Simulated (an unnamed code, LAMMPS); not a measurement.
# Amorphous Hg32S32 (64 atoms): a short ab initio trajectory, part 2 of 3

Aim: follow amorphous Hg32S32 (64 atoms) for a short time with forces from DFT, then look at structure and electrons in the last frame.

unnamed code; Kohn-Sham DFT, PBE, PAW (set soft_2, large core), plane waves.

The cell: 32 Hg and 32 S. The quench rate of 20 K/ps far exceeds what a furnace or splat quench reaches. The network of bonds at the start is that of the classical potential that made the cell. Only the Γ point is sampled, in a cell whose shortest periodic width is 12 Å. The levels lack spin–orbit coupling.

So far. Step 3 (Single point at the start): The r.m.s. force component of 0.43 eV/Å and the pressure of 0.078 GPa set the starting point.

## 4. Dynamics started at 400 K

Without a thermostat the total energy must stay constant, which tests forces and time step. The time step is 2.0 fs.

Contents of input.yaml:

```yaml
crystal:
  lattice:
    - [11.8127, 0.0, 0.0]
    - [0.0, 11.8127, 0.0]
    - [0.0, 0.0, 11.8127]
  atoms:
    [... the 64 atom lines of step 3 ...]
kpoints:
  mp_grid: { grid: [1, 1, 1] }
hamiltonian:
  xc: pbe
  pseudopotentials: { kind: paw, core: large }
scf:
  occupations: { method: gaussian, width: 0.025 }
output:
  forces: true
  stress: true
md:
  timestep: 2.0
  n_steps: 126
  ensemble: nve
  temperature: 400
  initial_velocities: maxwell_boltzmann
  seed: 654
```

Launch:

```sh
$ dft run input.yaml --threads 4 --pin off --max-ram 8192MiB --backend cpu --events-out ev --progress --plain --runs-dir out
```

Numbers of over 12 decimals in the logs are rounded to 6 here.

Output:

```text
Warning: md: disabling space-group detection — thermal motion breaks the input geometry's symmetry, so no spatial operation reduces the k-mesh or symmetrises the density; time reversal is kept, so that k and −k are solved as one point where they differ and the mesh holds both, and exact exchange and, on two spinor components, a DFT+U term hold to it where the run has them: [...]
Warning: output.stress: scf.convergence.dr2_threshold = 6.4e-8 eV (the default of an md: trajectory) is looser than the 6.4e-9 eV advised for a printed stress (1e-10 eV for each atom of the cell: 64). What an SCF threshold leaves in a stress goes as its square root, and in the free energy as the threshold itself, and one threshold admits the most on a small cell: [...]
[...]
Crystal: 64 atoms, lattice volume = 1648.343 Å³
Basis set: ecut = 420 eV, 32231 PW (Γ), exchange–correlation on 160×160×160 points (8 copies of the dense FFT grid, shifted against one another)
Bands: 352, of which v1, the nominal top of the filled ones, is band 288 counted from 1 (287 counted from 0)
Symmetry: 1 space group operations
k-points: 1
[...]
SCF iter   1: F=—  HF=-381138.114853 eV  |F-HF|=—  |Δ(HF+E_count)|=         —  Δρ=2.39e-2  dr2=1.88e1  ethr=3.10e-3  ⟨swp⟩=7.0  Hψ=1477  notcnv=0  defer=13
[...]
SCF iter  20: F=-381134.692978 eV  HF=-381134.692978 eV  |F-HF|=1.34e-9  |Δ(HF+E_count)|=   1.65e-8  Δρ=1.05e-6  dr2=4.33e-8  ethr=1.11e-11  ⟨swp⟩=2.0  Hψ=935  notcnv=0
SCF 1 converged in 20 iterations: F = -381134.692978 eV  dr2 = 4.33e-8
[...]
md step     0: t =     0.00 fs  T =   400.0 K  F+E_penalty+E_count = -381134.69297794 eV  E_kin = 3.257352 eV  conserved = -381131.43562597 eV  P_inst = 0.2928 GPa  (20 SCF iters)
[... from here on, the SCF cycles and remarks between the steps are left out ...]
md step     1: t =     2.00 fs  T =   398.9 K  F+E_penalty+E_count = -381134.68425029 eV  E_kin = 3.248639 eV  conserved = -381131.43561084 eV  P_inst = 0.2990 GPa  (11 SCF iters)
md step     2: t =     4.00 fs  T =   400.1 K  F+E_penalty+E_count = -381134.69372464 eV  E_kin = 3.258125 eV  conserved = -381131.43559965 eV  P_inst = 0.3079 GPa  (11 SCF iters)
md step     3: t =     6.00 fs  T =   403.5 K  F+E_penalty+E_count = -381134.72154962 eV  E_kin = 3.285955 eV  conserved = -381131.43559457 eV  P_inst = 0.3194 GPa  (11 SCF iters)
md step     4: t =     8.00 fs  T =   409.2 K  F+E_penalty+E_count = -381134.76778929 eV  E_kin = 3.332190 eV  conserved = -381131.43559909 eV  P_inst = 0.3332 GPa  (10 SCF iters)
md step     5: t =    10.00 fs  T =   417.1 K  F+E_penalty+E_count = -381134.83237620 eV  E_kin = 3.396760 eV  conserved = -381131.43561604 eV  P_inst = 0.3493 GPa  (4 SCF iters)
md step     6: t =    12.00 fs  T =   427.3 K  F+E_penalty+E_count = -381134.91506223 eV  E_kin = 3.479414 eV  conserved = -381131.43564815 eV  P_inst = 0.3677 GPa  (3 SCF iters)
md step     7: t =    14.00 fs  T =   439.6 K  F+E_penalty+E_count = -381135.01537295 eV  E_kin = 3.579674 eV  conserved = -381131.43569889 eV  P_inst = 0.3886 GPa  (4 SCF iters)
md step     8: t =    16.00 fs  T =   454.0 K  F+E_penalty+E_count = -381135.13256940 eV  E_kin = 3.696800 eV  conserved = -381131.43576958 eV  P_inst = 0.4121 GPa  (3 SCF iters)
md step     9: t =    18.00 fs  T =   470.3 K  F+E_penalty+E_count = -381135.26562412 eV  E_kin = 3.829764 eV  conserved = -381131.43586061 eV  P_inst = 0.4385 GPa  (4 SCF iters)
md step    10: t =    20.00 fs  T =   488.4 K  F+E_penalty+E_count = -381135.41321429 eV  E_kin = 3.977243 eV  conserved = -381131.43597161 eV  P_inst = 0.4682 GPa  (10 SCF iters)
md step    11: t =    22.00 fs  T =   508.1 K  F+E_penalty+E_count = -381135.57373514 eV  E_kin = 4.137634 eV  conserved = -381131.43610088 eV  P_inst = 0.5014 GPa  (5 SCF iters)
md step    12: t =    24.00 fs  T =   529.2 K  F+E_penalty+E_count = -381135.74532973 eV  E_kin = 4.309084 eV  conserved = -381131.43624588 eV  P_inst = 0.5388 GPa  (4 SCF iters)
md step    13: t =    26.00 fs  T =   551.3 K  F+E_penalty+E_count = -381135.92592782 eV  E_kin = 4.489524 eV  conserved = -381131.43640387 eV  P_inst = 0.5809 GPa  (5 SCF iters)
md step    14: t =    28.00 fs  T =   574.3 K  F+E_penalty+E_count = -381136.11329025 eV  E_kin = 4.676718 eV  conserved = -381131.43657263 eV  P_inst = 0.6282 GPa  (5 SCF iters)
md step    15: t =    30.00 fs  T =   597.8 K  F+E_penalty+E_count = -381136.30506722 eV  E_kin = 4.868320 eV  conserved = -381131.43674754 eV  P_inst = 0.6814 GPa  (5 SCF iters)
md step    16: t =    32.00 fs  T =   621.6 K  F+E_penalty+E_count = -381136.49888097 eV  E_kin = 5.061960 eV  conserved = -381131.43692055 eV  P_inst = 0.7411 GPa  (4 SCF iters)
md step    17: t =    34.00 fs  T =   645.4 K  F+E_penalty+E_count = -381136.69243365 eV  E_kin = 5.255350 eV  conserved = -381131.43708390 eV  P_inst = 0.8078 GPa  (6 SCF iters)
md step    18: t =    36.00 fs  T =   668.8 K  F+E_penalty+E_count = -381136.88363460 eV  E_kin = 5.446406 eV  conserved = -381131.43722907 eV  P_inst = 0.8819 GPa  (5 SCF iters)
md step    19: t =    38.00 fs  T =   691.8 K  F+E_penalty+E_count = -381137.07074093 eV  E_kin = 5.633395 eV  conserved = -381131.43734641 eV  P_inst = 0.9637 GPa  (5 SCF iters)
md step    20: t =    40.00 fs  T =   714.1 K  F+E_penalty+E_count = -381137.25249747 eV  E_kin = 5.815070 eV  conserved = -381131.43742714 eV  P_inst = 1.0534 GPa  (14 SCF iters)
md step    21: t =    42.00 fs  T =   735.7 K  F+E_penalty+E_count = -381137.42825759 eV  E_kin = 5.990791 eV  conserved = -381131.43746690 eV  P_inst = 1.1510 GPa  (6 SCF iters)
md step    22: t =    44.00 fs  T =   756.5 K  F+E_penalty+E_count = -381137.59805776 eV  E_kin = 6.160590 eV  conserved = -381131.43746729 eV  P_inst = 1.2563 GPa  (6 SCF iters)
md step    23: t =    46.00 fs  T =   776.7 K  F+E_penalty+E_count = -381137.76261123 eV  E_kin = 6.325173 eV  conserved = -381131.43743795 eV  P_inst = 1.3690 GPa  (6 SCF iters)
[...]
md step   119: t =   238.00 fs  T =   947.3 K  F+E_penalty+E_count = -381139.15211951 eV  E_kin = 7.714220 eV  conserved = -381131.43789988 eV  P_inst = 2.7645 GPa  (4 SCF iters)
md step   120: t =   240.00 fs  T =   954.6 K  F+E_penalty+E_count = -381139.21177968 eV  E_kin = 7.773634 eV  conserved = -381131.43814536 eV  P_inst = 2.7355 GPa  (9 SCF iters)
md step   121: t =   242.00 fs  T =   962.0 K  F+E_penalty+E_count = -381139.27242026 eV  E_kin = 7.833990 eV  conserved = -381131.43843052 eV  P_inst = 2.7102 GPa  (4 SCF iters)
md step   122: t =   244.00 fs  T =   969.0 K  F+E_penalty+E_count = -381139.32955405 eV  E_kin = 7.890854 eV  conserved = -381131.43870041 eV  P_inst = 2.6896 GPa  (4 SCF iters)
md step   123: t =   246.00 fs  T =   975.0 K  F+E_penalty+E_count = -381139.37890795 eV  E_kin = 7.940001 eV  conserved = -381131.43890669 eV  P_inst = 2.6745 GPa  (3 SCF iters)
md step   124: t =   248.00 fs  T =   979.7 K  F+E_penalty+E_count = -381139.41715447 eV  E_kin = 7.978135 eV  conserved = -381131.43901912 eV  P_inst = 2.6658 GPa  (4 SCF iters)
md step   125: t =   250.00 fs  T =   982.8 K  F+E_penalty+E_count = -381139.44239353 eV  E_kin = 8.003365 eV  conserved = -381131.43902835 eV  P_inst = 2.6636 GPa  (4 SCF iters)
md step   126: t =   252.00 fs  T =   984.3 K  F+E_penalty+E_count = -381139.45432169 eV  E_kin = 8.015377 eV  conserved = -381131.43894443 eV  P_inst = 2.6679 GPa  (9 SCF iters)
SCF converged after 9 iterations
Free energy (F): -381139.454322 eV
[...]
Internal energy: -381139.454322 eV  (E = F + TS)
E sigma→0 (E₀):  -381139.454322 eV
Fermi energy:    6.768440 eV
[...]
--- Forces (eV/Å), atoms counted from 1 ---
  atom   1  Hg    -0.50532852    -0.22570721    -0.40148018
  atom   2  Hg    -0.05479343    -0.14046114     0.01154041
  atom   3  Hg     0.23535041     0.55135568    -0.47220346
  atom   4  Hg    -0.00724003    -0.32871731     0.31235732
  atom   5  Hg     0.30004148    -0.32540219    -0.13373086
  atom   6  Hg    -0.05510967    -0.95644002     0.35887675
  atom   7  Hg     0.02708097     0.47202123     0.25019170
  atom   8  Hg    -1.05354552    -0.37157113    -1.28084547
  atom   9  Hg     0.29153630     0.13783578     0.00092259
  atom  10  Hg     0.38281464    -0.57078943     0.18079731
  atom  11  Hg    -0.29081842     0.65401458    -0.09431874
  atom  12  Hg    -0.38204401    -0.39776928     0.31747252
  atom  13  Hg    -0.16734969     0.61566707    -0.02923703
  atom  14  Hg    -0.53238186     0.21284542    -0.19158062
[...]
atom  63  S      0.33304549    -0.22296061    -0.76676009
  atom  64  S      0.03388538    -0.31500676    -0.12627317
  max |Σ_I F_I| component: 4.26e-5 eV/Å
--- Stress (GPa, compression-positive) ---
        2.888353      -0.386879       0.231532
       -0.386879       1.678140      -0.547314
        0.231532      -0.547314       1.854378
  P = ⅓ Tr σ = 2.1403 GPa (21.403 kbar)
--- MD trajectory: 126 steps, t = 0.0 → 252.0 fs ---
  final state: T = 984.3 K   F+E_penalty+E_count = -381139.45432169 eV   E_kin = 8.015377 eV
  conserved energy: peak-to-peak 2.504e-2 eV (3.912e-4 eV/atom) over 252.0 fs
```

It took 18 min on 4 threads of Arm Neoverse V2, shared host; peak memory 2 GiB.

The program notes that the SCF threshold is loose for the stress and it switched symmetry off.

The trajectory, sampled:

```csv
time (fs),T (K),potential (meV/atom),conserved (meV/atom)
0.0,400,0.0,0.00
16.0,454,-6.9,0.00
34.0,645,-31.2,-0.02
50.0,816,-52.9,-0.03
68.0,951,-70.3,-0.17
84.0,891,-62.7,-0.16
100.0,911,-65.1,-0.07
118.0,809,-52.1,-0.07
134.0,761,-45.9,-0.02
152.0,855,-57.9,-0.03
168.0,993,-75.5,-0.06
184.0,958,-71.0,-0.02
202.0,927,-67.1,-0.05
218.0,904,-64.2,-0.04
236.0,941,-68.8,-0.03
252.0,984,-74.4,-0.05
```

Mean square displacement from the first frame to the last: Hg 0.30 Å², S 0.71 Å².

The mean square displacement by time lag:

```csv
time lag (fs),Hg (Å²),S (Å²)
2.0,3.4e-5,3.0e-4
6.0,3.1e-4,0.00268
12.0,0.00124,0.0106
16.0,0.00219,0.0186
22.0,0.00413,0.0344
26.0,0.00574,0.0470
32.0,0.00864,0.0685
38.0,0.0121,0.0924
42.0,0.0146,0.109
48.0,0.0189,0.135
52.0,0.0220,0.152
58.0,0.0271,0.178
64.0,0.0325,0.203
68.0,0.0364,0.218
74.0,0.0425,0.240
78.0,0.0468,0.254
84.0,0.0534,0.273
88.0,0.0580,0.285
94.0,0.0652,0.302
100.0,0.0726,0.318
104.0,0.0776,0.328
110.0,0.0854,0.343
114.0,0.0906,0.353
120.0,0.0987,0.368
126.0,0.107,0.383
```

Over the second half of 252 fs the temperature averages 910 K, rising from about 800 to 947 K (means over the first and last quarter of that half). The conserved energy stays within 0.39 meV/atom, peak to peak. From first frame to last S has the largest mean square displacement, 0.71 Å² at the end; the farthest move is 2.55 Å. The mean temperature of 910 K lies well off the 400 K of the input: without a thermostat, the energy that the start releases heats the cell. The count of bonds goes from 125 in the first frame to 113 in the last, by one set of cutoffs: 19 pairs passed out of them and 7 came within. The run spans 0.25 ps, too short for its means to be equilibrium values.

## 5. Local order late in the run

The g(r) is a mean over the second half; what follows it is taken at the last frame.

Bonds before and after, by the cutoffs listed below:

```csv
pair,bonds before,bonds after,mean before (Å),mean after (Å),spread before (Å),spread after (Å)
Hg-S,125,112,2.706,2.647,0.155,0.206
```

Density 7.50 g/cm³, 25.76 Å³ an atom.

Mean of 14 frames. Pair distribution functions g(r), in bins of 0.1 Å:

```csv
r (Å),total,Hg-Hg,Hg-S,S-S
1.85,0.01,0.00,0.00,0.05
1.95,0.02,0.00,0.00,0.09
2.05,0.03,0.00,0.00,0.13
2.15,0.04,0.00,0.04,0.08
2.25,0.21,0.00,0.29,0.25
2.35,1.14,0.00,2.16,0.26
2.45,2.39,0.12,4.62,0.21
2.55,2.34,0.03,4.64,0.06
2.65,1.70,0.05,3.35,0.05
2.75,1.22,0.02,2.39,0.07
2.85,0.87,0.05,1.62,0.20
2.95,0.52,0.21,0.86,0.15
3.05,0.44,0.18,0.72,0.15
3.15,0.69,0.44,0.76,0.81
3.25,0.76,0.97,0.69,0.69
3.35,0.81,1.37,0.56,0.76
3.45,0.91,1.41,0.64,0.95
3.55,0.98,1.84,0.64,0.80
3.65,1.00,2.04,0.52,0.95
3.75,1.17,1.39,0.80,1.70
3.85,1.13,1.73,0.82,1.16
3.95,1.25,1.99,0.64,1.72
4.05,1.16,1.55,0.78,1.53
4.15,1.29,1.58,0.72,2.15
4.25,1.27,1.37,0.68,2.36
4.35,1.26,1.41,0.81,2.00
4.45,1.31,1.39,0.92,2.03
4.55,1.11,1.24,0.81,1.57
4.65,1.20,1.36,0.99,1.47
4.75,0.99,0.99,0.82,1.31
4.85,0.91,0.87,0.82,1.12
4.95,0.86,0.61,0.99,0.87
5.05,0.85,0.69,0.95,0.82
5.15,1.00,0.66,1.25,0.85
5.25,0.82,0.76,0.99,0.53
5.35,0.80,0.88,0.88,0.58
5.45,0.78,0.69,0.96,0.50
5.55,0.81,0.65,1.05,0.49
5.65,0.80,0.72,0.97,0.56
5.75,0.96,0.77,1.26,0.54
5.85,0.85,0.52,1.19,0.51
```

Bonds by pair of elements; cutoffs follow the first minimum of g(r), held within bounds set by covalent radii, and pairs that aren't listed don't count as bonded:

```csv
pair A-B,cutoff (Å),bonds,mean length (Å),spread (Å),shortest (Å),B about A,A about B
Hg-S,3.15,112,2.65,0.206,2.27,3.5,3.5
S-S,2.37,1,2.04,0,2.04,0.062,0.062
```

How many atoms have how many bonded neighbours:

```csv
element,mean,2,3,4,5
Hg,3.5,3,12,15,2
S,3.56,1,13,17,1
```

Bond angles (no mean is given where the spread exceeds 20°):

```csv
angle,count,mean (°),spread (°)
S-Hg-S,149,-,-
Hg-S-Hg,149,-,-
Hg-S-S,3,95.7,6.9
```

Bond length by coordination (bonds to H left out):

```csv
element,coordination,atoms,mean bond length (Å)
Hg,2,3,2.56
Hg,3,12,2.59
Hg,4,15,2.68
Hg,5,2,2.70
S,2,1,2.30
S,3,13,2.63
S,4,17,2.64
S,5,1,2.73
```

Rings of the network by King's shortest-path rule, up to 12 atoms, one path for each pair of neighbours; H, halogens, alkali and alkaline-earth atoms are left out, and the last column divides by all other atoms, bonded or not:

```csv
ring size (atoms),rings,per network atom
4,6,0.094
5,1,0.016
6,41,0.641
7,2,0.031
8,38,0.594
9,1,0.016
10,16,0.25
```

With the cutoffs above, 47 % of Hg atoms have 4 and 53 % of S atoms have 4 bonded neighbours. Bonds at Hg atoms with 2 neighbours average 2.56 Å, against 2.68 Å at those with 4. Rings of 6 atoms are the most common (39 % of those counted); sizes run from 4 to 10.

(Part 2 of 3 ends here.)

[Logs are printed without paths, hosts, clocks, repeated set-up lines and the standing remarks that a program may print on its own settings, such as how far it seeks lower states.]

[Hosts, paths, dates, database ids (printed as entryN), source tags and the programs' standing remarks are cut or masked in the printed files.]
